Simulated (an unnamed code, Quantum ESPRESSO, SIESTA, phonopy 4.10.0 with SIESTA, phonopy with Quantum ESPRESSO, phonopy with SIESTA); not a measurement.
# Li3SF (Pm-3m): converging finite-displacement phonons, part 2 of 3

Aim: how the phonons of Li3SF (Pm-3m) from displaced cells move with one setting.

Quantum ESPRESSO 7.5; DFT LDA, scalar-relativistic, plane waves, JTH PAW pseudopotentials (first level; the others are named where they enter).

So far, highest optical zone-centre mode (no LO-TO term) (cm⁻¹): step 5 (force constants by phonopy, Quantum ESPRESSO LDA (own cell)) 680.

The structure was built from a prototype and need not be the compound's stable phase.

### 7. From forces to phonons, cutoff 600 Ry

Level of this step: DFT LDA, numerical atomic orbitals (TZP), PseudoDojo norm-conserving pseudopotentials converted to PSML (phonopy 4.10.0 with SIESTA).

The input, phonons.py:

```python
import numpy as np
import phonopy

ph = phonopy.load('phonopy_disp.yaml', produce_fc=False, is_nac=False)
f = np.load('forces.npy')
ph.forces = f - f.mean(axis=1, keepdims=True)
ph.produce_force_constants()
ph.symmetrize_force_constants()
ph.run_qpoints([[0, 0, 0]])
print('THz', np.round(ph.qpoints.frequencies[0], 3))
ph.set_irreps([0, 0, 0], degeneracy_tolerance=0.05)
ph.show_irreps()
```

The run is started by

```
$ python phonons.py
```

Output:

```text
THz [-11.353 -11.353 -11.353  -8.143  -8.143  -8.143  -0.      0.      0.
   5.339   5.339   5.339  20.65   20.65   20.65 ]

-------------------------------
  Irreducible representations
-------------------------------
q-point: [0. 0. 0.]
Point group: m-3m
Point group at q-point: m-3m

Original rotation matrices:

     1         2         3         4         5         6
 --------  --------  --------  --------  --------  --------
  1  0  0  -1  0  0   0 -1  0   0  1  0  -1  0  0   1  0  0
  0  1  0   0 -1  0   1  0  0  -1  0  0   0 -1  0   0  1  0
  0  0  1   0  0 -1   0  0  1   0  0 -1   0  0  1   0  0 -1

     7         8         9        10        11        12
 --------  --------  --------  --------  --------  --------
[...]
13        14        15        16        17        18
 --------  --------  --------  --------  --------  --------
[...]
37        38        39        40        41        42
[...]
43        44        45        46        47        48
[...]
Transformation matrix:

 1.000  0.000  0.000
[...]
C2        sgd       C3        S6        C4        S4
[...]
C3        S6        C2        sgd       C3        S6
[...]
C4        S4        C3        S6        C4        S4
[...]
C3        S6        C2        sgd       C3        S6
 --------  --------  --------  --------  --------  --------
[...]
C2        sgd       C3        S6        C4        S4
 --------  --------  --------  --------  --------  --------
[...]
0  0 -1   0  0  1   0  0 -1   0  0  1   0  0 -1   0  0  1
  0 -1  0   0  1  0  -1  0  0   1  0  0   0  1  0   0 -1  0

Character table:

  1 ( -11.353): T2u
    ( 3,   0.0) ( 3, 180.0) ( 1, 180.0) ( 1,   0.0) ( 1, 180.0) ( 1,   0.0)
    ( 1, 180.0) ( 1,   0.0) ( 1, 180.0) ( 1,   0.0) ( 1,   0.0) ( 1, 180.0)
    ( 1, 180.0) ( 1,   0.0) ( 1,   0.0) ( 1, 180.0) ( 0,   0.0) ( 0,   0.0)
[...]
4 (  -8.143): T1u
[...]
7 (  -0.000): T1u
[...]
10 (   5.339): T1u
[...]
13 (  20.650): T1u
[...]
( 0,   0.0) ( 0,   0.0) ( 1, 180.0) ( 1,   0.0) ( 0,   0.0) ( 0,   0.0)
    ( 1, 180.0) ( 1,   0.0) ( 0,   0.0) ( 0,   0.0) ( 1,   0.0) ( 1, 180.0)
```

The highest optical mode goes from 680 cm⁻¹ in the first run to 689 cm⁻¹ in the same cell.

### 8. The two compared: Quantum ESPRESSO LDA JTH PAW 50 (own cell) and SIESTA LDA TZP, grid 600 Ry

Both runs label their modes, so like is set beside like.

Worked out from the results:

| Property | Result |
| --- | --- |
| root-mean-square difference | 100.1 cm⁻¹ |
| largest difference | 193.9 cm⁻¹ |

Optical modes, paired by symmetry label. Frequencies side by side, by row:

```tsv
q (reciprocal lattice)	mode	Quantum ESPRESSO LDA JTH PAW 50 (own cell) (cm⁻¹)	SIESTA LDA TZP, grid 600 Ry (cm⁻¹)
0 0 0	1	-222.6	-271.6
0 0 0	2	-222.6	-271.6
0 0 0	3	-222.6	-271.6
0 0 0	4	-184.8	-378.7
0 0 0	5	-184.8	-378.7
0 0 0	6	-184.8	-378.7
0 0 0	10	176.4	178.1
0 0 0	11	176.4	178.1
0 0 0	12	176.4	178.1
0 0 0	13	680.2	688.8
0 0 0	14	680.2	688.8
0 0 0	15	680.2	688.8
```

The largest difference on the solved modes is 193.9 cm⁻¹, 29 % of the first level's highest frequency, on a mode that goes from 185i to 379i cm⁻¹.

### 9. Displaced cells, cutoff 80 Ry

The input, forces.py:

```python
import os
import numpy as np
from ase.io import read, write
from ase.units import Rydberg
from ase.calculators.siesta import Siesta
from ase.calculators.siesta.parameters import Species
from glob import glob

def calculator(label):
    return Siesta(label='siesta', directory=label, command='mpirun -n 2 siesta < PREFIX.fdf > PREFIX.out', xc='PW92', basis_set='TZP',
                  energy_shift=0.02 * Rydberg, mesh_cutoff=80 * Rydberg, spin='non-polarized', pseudo_path=os.path.abspath('pseudo'), symlink_pseudos=True,
                  species=[Species(symbol=e, basis_set='TZP', pseudopotential=e + '.psml') for e in ['F', 'S', 'Li']],
                  fdf_arguments={'kgrid.MonkhorstPack': ['4 0 0 0.0', '0 4 0 0.0', '0 0 4 0.0'], 'SCF.DM.Tolerance': 1e-6, 'MaxSCFIterations': 200, 'SCF.MustConverge': True,
                                 'ElectronicTemperature': '0.01 eV', 'SCF.Mixer.Weight': 0.2, 'SCF.Mixer.History': 8, 'Diag.ParallelOverK': True, 'PAO.Polarization.NonPerturbative': True})

forces = []
for name in sorted(glob('POSCAR-*')):
    atoms = read(name, format='vasp')
    atoms.calc = calculator(name.replace('POSCAR', 'disp'))
    forces.append(atoms.get_forces())
    print(name, 'energy', round(atoms.get_potential_energy(), 6), 'eV  largest force', round(float(abs(forces[-1]).max()), 5), 'eV/A', flush=True)
np.save('forces.npy', np.array(forces))
```

The input, POSCAR:

```
F  S  Li
 1.0000000000000000
     4.3944886999999984    0.0000000000000000    0.0000000000000000
     0.0000000000000000    4.3944886999999984    0.0000000000000000
     0.0000000000000000    0.0000000000000000    4.3944886999999984
 F   S   Li 
   1   1   3
Direct
  0.0000000000000000  0.0000000000000000  0.0000000000000000
  0.5000000000000000  0.5000000000000000  0.5000000000000000
  0.5000000000000000  0.5000000000000000  0.0000000000000000
  0.5000000000000000  0.0000000000000000  0.5000000000000000
  0.0000000000000000  0.5000000000000000  0.5000000000000000
```

The input, displace.py:

```python
import phonopy
from phonopy.interface.calculator import read_crystal_structure, write_supercells_with_displacements

cell, info = read_crystal_structure('POSCAR', interface_mode='vasp')
ph = phonopy.Phonopy(cell, supercell_matrix=[1, 1, 1], primitive_matrix='P')
ph.generate_displacements(distance=0.02)
write_supercells_with_displacements('vasp', ph.supercell, ph.supercells_with_displacements)
ph.save('phonopy_disp.yaml')
print(len(ph.supercells_with_displacements), 'displaced supercells of', len(ph.supercell), 'atoms')
```

The run is started by

```
$ python displace.py
$ python forces.py
```

Output:

```text
POSCAR-001 energy -1552.758743 eV  largest force 0.06468 eV/A
POSCAR-002 energy -1552.757588 eV  largest force 0.18407 eV/A
POSCAR-003 energy -1552.758542 eV  largest force 0.14293 eV/A
```

The largest force components lie between 0.065 and 0.18 eV/Å. The forces don't sum to zero: up to 0.088 eV/Å is left over, a ripple of the grid that the frequencies inherit.

### 10. From forces to phonons, cutoff 80 Ry

phonons.py is that of step 7.

The run is started by

```
$ python phonons.py
```

Output:

```text
THz [-10.727 -10.727 -10.727  -5.299  -5.299  -5.299  -0.     -0.      0.
   6.557   6.557   6.557  20.643  20.643  20.643]

-------------------------------
  Irreducible representations
-------------------------------
q-point: [0. 0. 0.]
Point group: m-3m
Point group at q-point: m-3m

Original rotation matrices:

     1         2         3         4         5         6
 --------  --------  --------  --------  --------  --------
  1  0  0  -1  0  0   0 -1  0   0  1  0  -1  0  0   1  0  0
  0  1  0   0 -1  0   1  0  0  -1  0  0   0 -1  0   0  1  0
  0  0  1   0  0 -1   0  0  1   0  0 -1   0  0  1   0  0 -1

     7         8         9        10        11        12
 --------  --------  --------  --------  --------  --------
[...]
13        14        15        16        17        18
 --------  --------  --------  --------  --------  --------
[...]
37        38        39        40        41        42
[...]
43        44        45        46        47        48
[...]
Transformation matrix:

 1.000  0.000  0.000
[...]
C2        sgd       C3        S6        C4        S4
[...]
C3        S6        C2        sgd       C3        S6
[...]
C4        S4        C3        S6        C4        S4
[...]
C3        S6        C2        sgd       C3        S6
 --------  --------  --------  --------  --------  --------
[...]
C2        sgd       C3        S6        C4        S4
 --------  --------  --------  --------  --------  --------
[...]
0  0 -1   0  0  1   0  0 -1   0  0  1   0  0 -1   0  0  1
  0 -1  0   0  1  0  -1  0  0   1  0  0   0  1  0   0 -1  0

Character table:

  1 ( -10.727): T2u
    ( 3,   0.0) ( 3, 180.0) ( 1, 180.0) ( 1,   0.0) ( 1, 180.0) ( 1,   0.0)
    ( 1, 180.0) ( 1,   0.0) ( 1, 180.0) ( 1,   0.0) ( 1,   0.0) ( 1, 180.0)
    ( 1, 180.0) ( 1,   0.0) ( 1,   0.0) ( 1, 180.0) ( 0,   0.0) ( 0,   0.0)
[...]
4 (  -5.299): T1u
[...]
7 (  -0.000): T1u
[...]
10 (   6.557): T1u
[...]
13 (  20.643): T1u
[...]
( 0,   0.0) ( 0,   0.0) ( 1, 180.0) ( 1,   0.0) ( 0,   0.0) ( 0,   0.0)
    ( 1, 180.0) ( 1,   0.0) ( 0,   0.0) ( 0,   0.0) ( 1,   0.0) ( 1, 180.0)
```

The highest optical mode goes from 680 cm⁻¹ in the first run to 689 cm⁻¹ in the same cell.

### 11. The two compared: Quantum ESPRESSO LDA JTH PAW 50 (own cell) and SIESTA LDA TZP, grid 80 Ry

Numbers from this step:

| Property | Result |
| --- | --- |
| root-mean-square difference | 92.07 cm⁻¹ |
| largest difference | 173.1 cm⁻¹ |

Optical modes, paired by symmetry label. Frequencies side by side, by row:

```tsv
q (reciprocal lattice)	mode	Quantum ESPRESSO LDA JTH PAW 50 (own cell) (cm⁻¹)	SIESTA LDA TZP, grid 80 Ry (cm⁻¹)
0 0 0	1	-222.6	-176.8
0 0 0	2	-222.6	-176.8
0 0 0	3	-222.6	-176.8
0 0 0	4	-184.8	-357.8
0 0 0	5	-184.8	-357.8
0 0 0	6	-184.8	-357.8
0 0 0	10	176.4	218.7
0 0 0	11	176.4	218.7
0 0 0	12	176.4	218.7
0 0 0	13	680.2	688.6
0 0 0	14	680.2	688.6
0 0 0	15	680.2	688.6
```

The largest difference on the solved modes is 173.1 cm⁻¹, 25 % of the first level's highest frequency, on a mode that goes from 185i to 358i cm⁻¹.

### 12. Displaced cells, cutoff 150 Ry

forces.py: that of step 9 with these lines changed.

```diff
@@ -10,3 +10,3 @@
     return Siesta(label='siesta', directory=label, command='mpirun -n 2 siesta < PREFIX.fdf > PREFIX.out', xc='PW92', basis_set='TZP',
-                  energy_shift=0.02 * Rydberg, mesh_cutoff=80 * Rydberg, spin='non-polarized', pseudo_path=os.path.abspath('pseudo'), symlink_pseudos=True,
+                  energy_shift=0.02 * Rydberg, mesh_cutoff=150 * Rydberg, spin='non-polarized', pseudo_path=os.path.abspath('pseudo'), symlink_pseudos=True,
                   species=[Species(symbol=e, basis_set='TZP', pseudopotential=e + '.psml') for e in ['F', 'S', 'Li']],
```

POSCAR is that of step 9.

displace.py is that of step 9.

The run is started by

```
$ python displace.py
$ python forces.py
```

Output:

```text
POSCAR-001 energy -1552.748991 eV  largest force 0.02607 eV/A
POSCAR-002 energy -1552.746814 eV  largest force 0.19324 eV/A
POSCAR-003 energy -1552.747923 eV  largest force 0.143 eV/A
```

The largest force components lie between 0.026 and 0.19 eV/Å.

### 13. From forces to phonons, cutoff 150 Ry

phonons.py is that of step 10.

The run is started by

```
$ python phonons.py
```

Output:

```text
THz [-11.032 -11.032 -11.032  -8.025  -8.025  -8.025  -0.      0.      0.
   5.205   5.205   5.205  20.552  20.552  20.552]

-------------------------------
  Irreducible representations
-------------------------------
q-point: [0. 0. 0.]
Point group: m-3m
Point group at q-point: m-3m

Original rotation matrices:

     1         2         3         4         5         6
 --------  --------  --------  --------  --------  --------
  1  0  0  -1  0  0   0 -1  0   0  1  0  -1  0  0   1  0  0
  0  1  0   0 -1  0   1  0  0  -1  0  0   0 -1  0   0  1  0
  0  0  1   0  0 -1   0  0  1   0  0 -1   0  0  1   0  0 -1

     7         8         9        10        11        12
 --------  --------  --------  --------  --------  --------
[...]
13        14        15        16        17        18
 --------  --------  --------  --------  --------  --------
[...]
37        38        39        40        41        42
[...]
43        44        45        46        47        48
[...]
Transformation matrix:

 1.000  0.000  0.000
[...]
C2        sgd       C3        S6        C4        S4
[...]
C3        S6        C2        sgd       C3        S6
[...]
C4        S4        C3        S6        C4        S4
[...]
C3        S6        C2        sgd       C3        S6
 --------  --------  --------  --------  --------  --------
[...]
C2        sgd       C3        S6        C4        S4
 --------  --------  --------  --------  --------  --------
[...]
0  0 -1   0  0  1   0  0 -1   0  0  1   0  0 -1   0  0  1
  0 -1  0   0  1  0  -1  0  0   1  0  0   0  1  0   0 -1  0

Character table:

  1 ( -11.032): T2u
    ( 3,   0.0) ( 3, 180.0) ( 1, 180.0) ( 1,   0.0) ( 1, 180.0) ( 1,   0.0)
    ( 1, 180.0) ( 1,   0.0) ( 1, 180.0) ( 1,   0.0) ( 1,   0.0) ( 1, 180.0)
    ( 1, 180.0) ( 1,   0.0) ( 1,   0.0) ( 1, 180.0) ( 0,   0.0) ( 0,   0.0)
[...]
4 (  -8.025): T1u
[...]
7 (  -0.000): T1u
[...]
10 (   5.205): T1u
[...]
13 (  20.552): T1u
[...]
( 0,   0.0) ( 0,   0.0) ( 1, 180.0) ( 1,   0.0) ( 0,   0.0) ( 0,   0.0)
    ( 1, 180.0) ( 1,   0.0) ( 0,   0.0) ( 0,   0.0) ( 1,   0.0) ( 1, 180.0)
```

The highest optical mode goes from 680 cm⁻¹ in the first run to 686 cm⁻¹ in the same cell.

### 14. The two compared: Quantum ESPRESSO LDA JTH PAW 50 (own cell) and SIESTA LDA TZP, grid 150 Ry

Numbers from this step:

| Item | Value |
| --- | --- |
| root-mean-square difference | 94.4 cm⁻¹ |
| largest difference | 183.2 cm⁻¹ |

Optical modes, paired by symmetry label. Frequencies side by side, by row:

```tsv
q (reciprocal lattice)	mode	Quantum ESPRESSO LDA JTH PAW 50 (own cell) (cm⁻¹)	SIESTA LDA TZP, grid 150 Ry (cm⁻¹)
0 0 0	1	-222.6	-267.7
0 0 0	2	-222.6	-267.7
0 0 0	3	-222.6	-267.7
0 0 0	4	-184.8	-368
0 0 0	5	-184.8	-368
0 0 0	6	-184.8	-368
0 0 0	10	176.4	173.6
0 0 0	11	176.4	173.6
0 0 0	12	176.4	173.6
0 0 0	13	680.2	685.5
0 0 0	14	680.2	685.5
0 0 0	15	680.2	685.5
```

The largest difference on the solved modes is 183.2 cm⁻¹, 27 % of the first level's highest frequency, on a mode that goes from 185i to 368i cm⁻¹.

### 15. Forces on displaced atoms, cutoff 250 Ry

forces.py: that of step 12 with these lines changed.

```diff
@@ -10,3 +10,3 @@
     return Siesta(label='siesta', directory=label, command='mpirun -n 2 siesta < PREFIX.fdf > PREFIX.out', xc='PW92', basis_set='TZP',
-                  energy_shift=0.02 * Rydberg, mesh_cutoff=150 * Rydberg, spin='non-polarized', pseudo_path=os.path.abspath('pseudo'), symlink_pseudos=True,
+                  energy_shift=0.02 * Rydberg, mesh_cutoff=250 * Rydberg, spin='non-polarized', pseudo_path=os.path.abspath('pseudo'), symlink_pseudos=True,
                   species=[Species(symbol=e, basis_set='TZP', pseudopotential=e + '.psml') for e in ['F', 'S', 'Li']],
```

POSCAR is that of step 12.

displace.py is that of step 12.

The run is started by

```
$ python displace.py
$ python forces.py
```

Output:

```text
POSCAR-001 energy -1552.749277 eV  largest force 0.02611 eV/A
POSCAR-002 energy -1552.747101 eV  largest force 0.19677 eV/A
POSCAR-003 energy -1552.748228 eV  largest force 0.14708 eV/A
```

The largest force components lie between 0.026 and 0.20 eV/Å.

### 16. From forces to phonons, cutoff 250 Ry

phonons.py is that of step 13.

The run is started by

```
$ python phonons.py
```

Output:

```text
THz [-11.277 -11.277 -11.277  -8.08   -8.08   -8.08   -0.     -0.      0.
   5.36    5.36    5.36   20.714  20.714  20.714]

-------------------------------
  Irreducible representations
-------------------------------
q-point: [0. 0. 0.]
Point group: m-3m
Point group at q-point: m-3m

Original rotation matrices:

     1         2         3         4         5         6
 --------  --------  --------  --------  --------  --------
  1  0  0  -1  0  0   0 -1  0   0  1  0  -1  0  0   1  0  0
  0  1  0   0 -1  0   1  0  0  -1  0  0   0 -1  0   0  1  0
  0  0  1   0  0 -1   0  0  1   0  0 -1   0  0  1   0  0 -1

     7         8         9        10        11        12
 --------  --------  --------  --------  --------  --------
[...]
13        14        15        16        17        18
 --------  --------  --------  --------  --------  --------
[...]
37        38        39        40        41        42
[...]
43        44        45        46        47        48
[...]
Transformation matrix:

 1.000  0.000  0.000
[...]
C2        sgd       C3        S6        C4        S4
[...]
C3        S6        C2        sgd       C3        S6
[...]
C4        S4        C3        S6        C4        S4
[...]
C3        S6        C2        sgd       C3        S6
 --------  --------  --------  --------  --------  --------
[...]
C2        sgd       C3        S6        C4        S4
 --------  --------  --------  --------  --------  --------
[...]
0  0 -1   0  0  1   0  0 -1   0  0  1   0  0 -1   0  0  1
  0 -1  0   0  1  0  -1  0  0   1  0  0   0  1  0   0 -1  0

Character table:

  1 ( -11.277): T2u
    ( 3,   0.0) ( 3, 180.0) ( 1, 180.0) ( 1,   0.0) ( 1, 180.0) ( 1,   0.0)
    ( 1, 180.0) ( 1,   0.0) ( 1, 180.0) ( 1,   0.0) ( 1,   0.0) ( 1, 180.0)
    ( 1, 180.0) ( 1,   0.0) ( 1,   0.0) ( 1, 180.0) ( 0,   0.0) ( 0,   0.0)
[...]
4 (  -8.080): T1u
[...]
7 (  -0.000): T1u
[...]
10 (   5.360): T1u
[...]
13 (  20.714): T1u
[...]
( 0,   0.0) ( 0,   0.0) ( 1, 180.0) ( 1,   0.0) ( 0,   0.0) ( 0,   0.0)
    ( 1, 180.0) ( 1,   0.0) ( 0,   0.0) ( 0,   0.0) ( 1,   0.0) ( 1, 180.0)
```

The highest optical mode goes from 680 cm⁻¹ in the first run to 691 cm⁻¹ in the same cell.

### 17. The two compared: Quantum ESPRESSO LDA JTH PAW 50 (own cell) and SIESTA LDA TZP, grid 250 Ry

Worked out from the results:

```yaml
root_mean_square_difference: 98.69 cm⁻¹
largest_difference: 191.4 cm⁻¹
```

Optical modes, paired by symmetry label. Frequencies side by side, by row:

```tsv
q (reciprocal lattice)	mode	Quantum ESPRESSO LDA JTH PAW 50 (own cell) (cm⁻¹)	SIESTA LDA TZP, grid 250 Ry (cm⁻¹)
0 0 0	1	-222.6	-269.5
0 0 0	2	-222.6	-269.5
0 0 0	3	-222.6	-269.5
0 0 0	4	-184.8	-376.2
0 0 0	5	-184.8	-376.2
0 0 0	6	-184.8	-376.2
0 0 0	10	176.4	178.8
0 0 0	11	176.4	178.8
0 0 0	12	176.4	178.8
0 0 0	13	680.2	691
0 0 0	14	680.2	691
0 0 0	15	680.2	691
```

The largest difference on the solved modes is 191.4 cm⁻¹, 28 % of the first level's highest frequency, on a mode that goes from 185i to 376i cm⁻¹.

(Part 2 of 3 ends here.)

[Host names and launcher messages were left out of these logs when they were recorded.]

[Logs are printed without paths, hosts, clocks, repeated set-up lines and the standing remarks that a program may print on its own settings, such as how far it seeks lower states.]

[Hosts, paths, dates, database ids (printed as entryN), source tags and the programs' standing remarks are cut or masked in the printed files.]
